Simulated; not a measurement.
**What other settings do to the phonons of NiTe2 monolayer (2H)**

Which inputs matter for the phonons of NiTe2 monolayer (2H), and which break the run?

Calculated with an electronic-structure code; DFT PBEsol, scalar-relativistic, plane waves, PAW.

## (1) The starting structure

The cell holds 3 atoms: 1 Ni and 2 Te. Cell: a = 3.612 Å, b = 3.612 Å, c = 31.000 Å, α = 90.0°, β = 90.0°, γ = 120.0°. Vacuum lies along c.

## (2) Zone-centre response

The cell comes from relaxations at this level that are not shown. The zone centre comes first: it holds the modes that light can see, as far as symmetry allows. No field response is asked, since the mesh shows no gap.

Contents of input.yaml:

```yaml
crystal:
  lattice:
    - [3.6116013507, 0.0, 0.0]
    - [-1.8058006753, 3.127738518, 0.0]
    - [0.0, 0.0, 31.0]
  atoms:
    - { symbol: Ni, position: [0.3333333333, 0.6666666667, 0.3225806452] }
    - { symbol: Te, position: [0.6666666667, 0.3333333333, 0.3702086904] }
    - { symbol: Te, position: [0.6666666667, 0.3333333333, 0.2749526] }
  periodic: [true, true, false]
kpoints:
  mp_grid: { grid: [15, 15, 1] }
hamiltonian:
  xc: pbesol
scf:
  occupations: { method: methfessel_paxton, width: 0.15 }
output:
  eigenvalues: true
phonons:
  method: dfpt
```

The run is started by

```sh
$ dft run input.yaml --threads 8 --pin off --max-ram 14336MiB --backend cpu --events-out ev --progress --plain --runs-dir out
```

Numbers of over 12 decimals in the logs are rounded to 6 here.

Output:

```text
Warning: crystal.symmetry: narrowed to the stabiliser of the run's FFT grids — unitary ops 12 → 6. A phonons.method: dfpt run fills in the rows of the dynamical matrix that it does not solve by its symmetry operations, which is exact only for operations that map its FFT grids onto themselves: filled in by any other, the frequencies could depend on the order in which like atoms are typed, or, by more than the grids' own error, on where the crystal sits among the grids' points. Excluded: 6 operations. The run can therefore solve more perturbations, solve them on more k-points, or both, and cost more. [rest of the remark cut]
Engine: dft, aarch64-unknown-linux-gnu
Pseudopotentials: kind: paw
Pseudopotential: Ni, paw, valence charge 18, recommended cutoff 420 eV (normal), Ni.paw
Pseudopotential: Te, paw, valence charge 16, recommended cutoff 420 eV (normal), Te.paw
Functional definition: PBEsol
  exchange = pbesol_x
  correlation = pbesol_c
Crystal: 3 atoms, lattice volume = 350.180 Å³
Basis set: ecut = 420 eV, 6727 PW (Γ), exchange–correlation on 50×50×432 points (8 copies of the dense FFT grid, shifted against one another)
Bands: 30, of which v1, the nominal top of the filled ones, is band 25 counted from 1 (24 counted from 0)
Symmetry: 12 space group operations
k-points: 64 of 225 (irreducible under 2 space group operations, time reversal used)
Non-local potential: Ni, projectors of the file, l = 0: 3, l = 1: 2, l = 2: 3, l = 3: 1
Non-local potential: Te, projectors of the file, l = 0: 2, l = 1: 2, l = 2: 2, l = 3: 2
PAW form: soft (Blöchl's): semilocal exchange-correlation on the pseudo side does not see the compensation charge
PAW frozen core: Ni, regenerated for the run's functional, and the local potential with it (the file was generated under x = pbe(κ = 0.804, μ = 0.219515), c = pbe(β = 0.066725))
PAW frozen core: Te, regenerated for the run's functional, and the local potential with it (the file was generated under x = pbe(κ = 0.804, μ = 0.219515), c = pbe(β = 0.066725))
PAW one-centre angular grid: Ni, 590 points (default); XC on 64 Gauss nodes
PAW one-centre angular grid: Te, 590 points (default); XC on 64 Gauss nodes
Initial density: superposition of atomic densities (neutral atoms: chi_scale 0, normalization atom), corrected by the library's trained network
Initial wavefunctions: pseudopotential atomic-orbital guess
Functional: x = pbesol(κ = 0.804, μ = 0.123457), c = pbesol(β = 0.046)
SCF iter   1: F=—  HF=-19608.145404 eV  |F-HF|=—  |Δ(HF+E_count)|=         —  Δρ=3.94e-3  dr2=3.04e-2  ethr=1.77e-3  ⟨swp⟩=14.7  Hψ=13184  notcnv=0
preconditioner: auto → LDOS  [metal: Δε(μ)=0.026 eV  Ē_g=7.702 eV  σ=0.150 eV  W_gap=0.15  n_scr=18 (ndim 8)  ℏωp=9.3 eV  f_vac=0.771  D(μ)=2.03/eV (n_scr^D=10)  β→1.0]
SCF iter   2: F=—  HF=-19608.143116 eV  |F-HF|=—  |Δ(HF+E_count)|=   2.29e-3  S|Δr|=    0.00e0  Δρ=4.44e-3  dr2=3.71e-2  ethr=6.08e-5  ⟨swp⟩=3.6  Hψ=5358  notcnv=0  defer=14
SCF iter   3: F=—  HF=-19608.138231 eV  |F-HF|=—  |Δ(HF+E_count)|=   4.89e-3  S|Δr|=    0.00e0  Δρ=1.56e-3  dr2=5.55e-3  ethr=6.08e-5  ⟨swp⟩=3.0  Hψ=4148  notcnv=0  defer=14
SCF iter   4: F=—  HF=-19608.137487 eV  |F-HF|=—  |Δ(HF+E_count)|=   7.44e-4  S|Δr|=    0.00e0  Δρ=5.29e-4  dr2=6.69e-4  ethr=1.11e-5  ⟨swp⟩=2.9  Hψ=3148  notcnv=0  defer=14
SCF iter   5: F=—  HF=-19608.137401 eV  |F-HF|=—  |Δ(HF+E_count)|=   8.59e-5  S|Δr|=    0.00e0  Δρ=1.67e-4  dr2=6.93e-5  ethr=1.34e-6  ⟨swp⟩=2.0  Hψ=2670  notcnv=0  defer=14
SCF iter   6: F=—  HF=-19608.137407 eV  |F-HF|=—  |Δ(HF+E_count)|=   6.69e-6  S|Δr|=    0.00e0  Δρ=2.62e-5  dr2=1.37e-6  ethr=1.39e-7  ⟨swp⟩=3.8  Hψ=4453  notcnv=0  defer=14
SCF iter   7: F=—  HF=-19608.137470 eV  |F-HF|=—  |Δ(HF+E_count)|=   6.28e-5  S|Δr|=    0.00e0  Δρ=3.83e-5  dr2=3.59e-6  ethr=2.73e-9  ⟨swp⟩=3.3  Hψ=4190  notcnv=0  defer=14
SCF iter   8: F=—  HF=-19608.137469 eV  |F-HF|=—  |Δ(HF+E_count)|=   9.05e-7  S|Δr|=    0.00e0  Δρ=3.13e-6  dr2=2.73e-8  ethr=2.73e-9  ⟨swp⟩=2.8  Hψ=2742  notcnv=0  defer=13
SCF iter   9: F=—  HF=-19608.137470 eV  |F-HF|=—  |Δ(HF+E_count)|=   6.16e-7  S|Δr|=    0.00e0  Δρ=6.33e-7  dr2=8.92e-10  ethr=5.45e-11  ⟨swp⟩=3.2  Hψ=4093  notcnv=0  defer=12
SCF iter  10: F=—  HF=-19608.137470 eV  |F-HF|=—  |Δ(HF+E_count)|=   6.25e-8  S|Δr|=    0.00e0  Δρ=1.39e-7  dr2=8.02e-11  ethr=1.78e-12  ⟨swp⟩=3.9  Hψ=4750  notcnv=0  defer=12
SCF iter  11: F=—  HF=-19608.137470 eV  |F-HF|=—  |Δ(HF+E_count)|=  4.58e-10  S|Δr|=    0.00e0  Δρ=1.10e-7  dr2=3.50e-11  ethr=1.00e-12  ⟨swp⟩=16.9  Hψ=14265  notcnv=0
SCF iter  12: F=-19608.137470 eV  HF=-19608.137470 eV  |F-HF|=5.46e-11  |Δ(HF+E_count)|=   1.15e-9  S|Δr|=    0.00e0  Δρ=1.10e-8  dr2=7.60e-13  ethr=1.00e-12  ⟨swp⟩=7.6  Hψ=10924  notcnv=0
SCF 1 converged in 12 iterations: F = -19608.137470 eV  dr2 = 7.60e-13
  greatest PAW one-centre occupation: 1.001 electrons in one spin orbital (limit 2), on the Ni atom at site 0 (counted from 0), in its partial waves of l = 1
DFPT response loops at Γ: preconditioner auto → none (partly filled bands, converged f_vac=0.772); β = 0.50; Broyden in place of MSR1
SCF converged after 12 iterations
Stability not checked: this state was not tested for a lower state beside it, because cold or Methfessel-Paxton smearing, or corrected tetrahedra, fill the levels in a way that the test cannot read (fill_not_monotonic; see scf.lower_state_search)
Free energy (F): -19608.137470 eV
Harris-Foulkes:  -19608.137470 eV  (|F-HF|=5.46e-11)
Internal energy: -19608.137517 eV  (E = F + TS)
E sigma→0 (E₀):  -19608.137482 eV
Entropy (-TS):   0.000048 eV (0.016 meV/atom)
Fermi energy:    -4.071799 eV
Step filling:    the computed levels leave a gap of 0.0263 eV = 0.2 smearing widths at the electron count; against every level under it full and every level over it empty, smearing changes F+E_penalty+E_count by -0.319 meV and its σ→0 estimate by -0.331 meV
--- Per-component energies (eV) ---
  E_band       = -1641.963317
  E_kinetic    = 648.390822
  E_local      = -132460.505157  (includes V_loc(G=0)·N_el)
  E_nonlocal   = 25.300287
  E_hartree    = 65877.539130
  E_xc         = -331.633752
  E_vxc        = -318.203092  (∫ρ·V_xc dr)
  E_paw        = -10768.862033  (= ΣΔE_a)
  E_vpaw       = -1292.024338  (= ΣTr[D̂ρ^β])
  E_aug_tail   = 0.000093  (compensation charges beyond the density's cutoff)
  E_ewald      = 57400.686173
  E_core_change = 0.946919  (= ΣΔE_core)
  E_smearing   = 0.000048  (= −TS)
  E_closure    = 0.000000  (closes the sum)
  Σ components = -19608.137470   (vs F -19608.137470, Δ=0.00e0)
--- Band table (eV; the first three rows and the last of 64) ---
  k-point 0: bands = [... 21 lower, -6.0169, -5.4162, -2.8553, -2.8553, -2.2430, -2.2430, -0.6767 (-0.6779°), -0.2472, ... 1 higher]
  k-point 1: bands = [... 21 lower, -6.0306, -5.3377, -3.2725, -3.0064, -2.6105, -2.2794, -0.5975 (-0.5988°), -0.1746, ... 1 higher]
  k-point 2: bands = [... 21 lower, -6.0770, -5.1611, -4.0632, -3.3929, -3.3871, -2.3749, -0.4025 (-0.4037°), 0.0303, ... 1 higher]
  k-point 63: bands = [... 21 lower, -6.3222, -6.1125, -5.8374, -5.2122, -4.1119, -2.8969, -0.4998, 1.3370, ... 1 higher]
  ° read free of the cell's end (the report's vacuum.weakly_bound_levels)
--- Phonons (Γ-DFPT): 6 representative perturbations + reference, on 64 of 225 k-points (Σ response iterations 27) ---
  ASR residual: 2.868e-5 → 0.000e0 eV/Å²; symmetrization residual: 3.117e-5 eV/Å²
  The last average, over the group as it would stand without the narrowing to the FFT grids, took up to 4.430e-6 eV/Å² of the zone centre's force constants
  ASR residual per site (eV/Å²): 1.62e-5 1.65e-5 2.87e-5
  Γ frequencies (cm⁻¹): 0.00 0.00 0.00 93.14 93.14 160.32 187.16 204.96 204.96
  non-analytic LO–TO correction: not included (Born effective charges unavailable; polar crystals: no LO–TO splitting at Γ)
```

The job ended after 91 s (8 threads of Arm Neoverse V1, shared host; peak memory 2.6 GiB).

In the SCF lines HF is the Harris–Foulkes energy and dr2 the Hartree energy of the density residual, in eV; the loop may stop once dr2 is under the threshold and the program's other checks hold. Hψ counts applications of the Hamiltonian.

This run has no spin polarisation, although Ni can carry a moment.

This step gave:

```yaml
gap_on_the_k_mesh: 0 eV
sum_rule_residual_before_enforcement: 2.87e-5 eV/Å²
point_group: -6m2
area_per_atom: 3.765 Å²
highest_optical_mode_at_the_zone_centre_no_lo_to_term: 205.0 cm⁻¹
lowest_optical_zone_centre_mode: 93.14 cm⁻¹
```

Patterns of degenerate modes are one choice out of their space. The modes at Γ (shares of kinetic energy by element, %):

```
mode  frequency (cm⁻¹)  symmetry  Ni %  Te %
   1               0.0  acoustic    19    81
   2               0.0  acoustic    19    81
   3               0.0  acoustic    19    81
   4              93.1       E''     0   100
   5              93.1       E''     0   100
   6             160.3       A1'     0   100
   7             187.2      A2''    81    19
   8             205.0        E'    81    19
   9             205.0        E'    81    19
```

Displacements in mode 4 (93.1 cm⁻¹), the largest set to 1:
```
Ni1  0.00  0.00  0.00
Te2  0.45  1.00  0.00
Te3 -0.45 -1.00  0.00
```

Displacements in mode 9 (205.0 cm⁻¹), the largest set to 1:
```
Ni1  0.00  1.00  0.00
Te2  0.00 -0.23  0.00
Te3  0.00 -0.23  0.00
```

Before it was imposed, the acoustic sum rule was missed by 2.9e-5 eV/Å². Small misses are needed for a sound result but don't prove that mesh and cutoff are converged. The lowest optical mode is real, 93.1 cm⁻¹.

## (3) Phonons on a q mesh

Stability and thermal properties need the whole zone. Linear response on a 3×3×1 q mesh gives force constants as far as a supercell of that size would.

Edit input.yaml of step 2 so:

```diff
@@ -20 +20,10 @@
   method: dfpt
+  qmesh: [3, 3, 1]
+  temperatures: { t_max: 1000, t_step: 50 }
+  qpath:
+    path:
+      - [0.0, 0.0, 0.0]
+      - [0.5, 0.0, 0.0]
+      - [0.33333333, 0.33333333, 0.0]
+      - [0.0, 0.0, 0.0]
+    npoints: 10
```

Output:

```text
[...]
Crystal: 3 atoms, lattice volume = 350.180 Å³
Basis set: ecut = 420 eV, 6727 PW (Γ), exchange–correlation on 50×50×432 points (8 copies of the dense FFT grid, shifted against one another)
Bands: 30, of which v1, the nominal top of the filled ones, is band 25 counted from 1 (24 counted from 0)
Symmetry: 12 space group operations
k-points: 27 of 225 (irreducible under 6 space group operations, time reversal used)
[...]
SCF iter   1: F=—  HF=-19608.145911 eV  |F-HF|=—  |Δ(HF+E_count)|=         —  Δρ=3.82e-3  dr2=2.83e-2  ethr=1.77e-3  ⟨swp⟩=14.3  Hψ=5449  notcnv=0
[...]
SCF iter  12: F=-19608.137470 eV  HF=-19608.137470 eV  |F-HF|=1.82e-11  |Δ(HF+E_count)|=   1.76e-9  S|Δr|=    0.00e0  Δρ=1.20e-8  dr2=7.06e-13  ethr=1.00e-12  ⟨swp⟩=15.7  Hψ=5734  notcnv=0
SCF 1 converged in 12 iterations: F = -19608.137470 eV  dr2 = 7.06e-13
[...]
phonons: the bands overlap, so this run is a metal and interpolates without the dipole-dipole term. If the crystal is really an insulator or semiconductor, its LO-TO splitting is missing
NSCF: frozen V_eff on 27 k-points
[...]
DFPT response loops at q = (0, 0, 0) (fractional): preconditioner auto → none (partly filled bands, converged f_vac=0.772); β = 0.50; Broyden in place of MSR1
[...]
SCF converged after 12 iterations
[...]
Free energy (F): -19608.137470 eV
[...]
Internal energy: -19608.137517 eV  (E = F + TS)
E sigma→0 (E₀):  -19608.137482 eV
Entropy (-TS):   0.000048 eV (0.016 meV/atom)
Fermi energy:    -4.071799 eV
[...]
--- Band table (eV; the first three rows and the last of 27) ---
  k-point 0: bands = [... 21 lower, -6.0169, -5.4163, -2.8553, -2.8553, -2.2430, -2.2430, -0.6767 (-0.6779°), -0.2472, ... 1 higher]
  k-point 1: bands = [... 21 lower, -6.0306, -5.3377, -3.2725, -3.0064, -2.6105, -2.2794, -0.5975 (-0.5988°), -0.1745, ... 1 higher]
  k-point 2: bands = [... 21 lower, -6.0770, -5.1611, -4.0632, -3.3929, -3.3871, -2.3749, -0.4025 (-0.4037°), 0.0303, ... 1 higher]
  k-point 26: bands = [... 21 lower, -6.4658, -6.1888, -6.1299, -5.1372, -4.6211, -2.4113, -0.4497, -0.2965, ... 1 higher]
  ° read free of the cell's end (the report's vacuum.weakly_bound_levels)
--- Phonons (Γ-DFPT): 6 representative perturbations + reference (Σ response iterations 30) ---
  ASR residual: 3.232e-5 → 0.000e0 eV/Å²; symmetrization residual: 8.364e-6 eV/Å²
[...]
ASR residual per site (eV/Å²): 2.25e-5 1.86e-5 3.23e-5
  Γ frequencies (cm⁻¹): 0.00 0.00 0.00 93.14 93.14 160.32 187.16 204.96 204.96
--- Phonons (arbitrary-q DFPT): 3 irreducible q on the 3×3×1 mesh ---
  q = [0.0000, 0.0000, 0.0000] (star 1, of the zone-centre solve; hermiticity 2.21e-6, symmetrization 2.73e-10, taken by the last average 9.67e-7): -0.00 0.00 0.00 93.14 93.14 160.32 187.16 204.96 204.96
  q = [0.0000, 0.3333, 0.0000] (star 6, 9 solved perturbations on 120 of 225 k-point pairs; hermiticity 1.48e-5, symmetrization 9.73e-10, taken by the last average 1.85e-6): 45.81 49.53 74.38 96.71 112.36 113.94 192.56 196.65 204.16
  q = [0.3333, 0.3333, 0.0000] (star 2, 6 solved perturbations in 498 linear systems a pass and spin channel, the states on 120 of 225 k-point pairs; hermiticity 1.43e-5, symmetrization 2.48e-6, taken by the last average 1.10e-6): 41.01 83.04 83.19 94.21 108.50 114.91 179.47 195.95 215.95
  sum rule: each row above includes the acoustic sum rule's correction from the zone centre's row sums; it moved no ω² by more than (0.32 cm⁻¹)²
  mesh force constants: q→R imaginary residual 0.00e0; ASR residual 3.232e-5 → 0.000e0 eV/Å²; symmetrization residual 6.217e-15 eV/Å²
  interpolated dispersion: 31 rows × 9 modes
  density of states and harmonic sums: on the 21×21×1 q-mesh, interpolated from the force constants of a 3×3×1 supercell (no non-analytic term)
  largest difference from the sums on the solved wave vectors: F 7.67e-2 eV, S 9.78e-5 and C_V 2.11e-5 eV/K
  zero-point energy: 0.067102 eV/cell   skipped modes (ω ≤ 0): 8, of them read as no rigid motion or as one in doubt: 5 (8.163e-2 modes/cell left out, lowest -9.60 cm⁻¹)   left out of the sums: 9.83e-3 of the cell's modes: C_V's classical limit lies that fraction below 3 k_B per atom; for a crystal, a wire or a layer, F and S can be off by more, and a phonons.interpolated_qmesh denser along its periods is the remedy for the sampling
```

The job ended after 6.1 min (8 threads; peak memory 3.4 GiB).

This step gave:

- sum-rule residual before enforcement: 3.23e-5 eV/Å²
- lowest frequency on the path: -9.670 cm⁻¹
- highest frequency on the path or at a solved wavevector: 216 cm⁻¹
- lowest mode on the q mesh (acoustic modes at Γ apart): 41.01 cm⁻¹

Frequencies (cm⁻¹) solved at each irreducible wavevector; negative means imaginary. Frequencies by wavevector, by row:

| q in reciprocal lattice units | star | mode 1 | mode 2 | mode 3 | mode 4 | mode 5 | mode 6 | mode 7 | mode 8 | mode 9 |
| --- | --- | --- | --- | --- | --- | --- | --- | --- | --- | --- |
| 0 0 0 | 1 | 0 | 0 | 0 | 93.1 | 93.1 | 160.3 | 187.2 | 205 | 205 |
| 0 0.3333 0 | 6 | 45.8 | 49.5 | 74.4 | 96.7 | 112.4 | 113.9 | 192.6 | 196.7 | 204.2 |
| 0.3333 0.3333 0 | 2 | 41 | 83 | 83.2 | 94.2 | 108.5 | 114.9 | 179.5 | 195.9 | 215.9 |

Symmetry leaves 3 wavevectors to solve. The lowest mode among them, the acoustic zeros apart, lies at q = (0.333, 0.333, 0) and is real, 41.0 cm⁻¹. Between them the interpolated path dips to 10i cm⁻¹.

[end of part 1 of 2]

[Logs are printed without paths, hosts, clocks, repeated set-up lines and the standing remarks that a program may print on its own settings, such as how far it seeks lower states.]

[Hosts, paths, dates, database ids (printed as entryN), source tags and the programs' standing remarks are cut or masked in the printed files.]
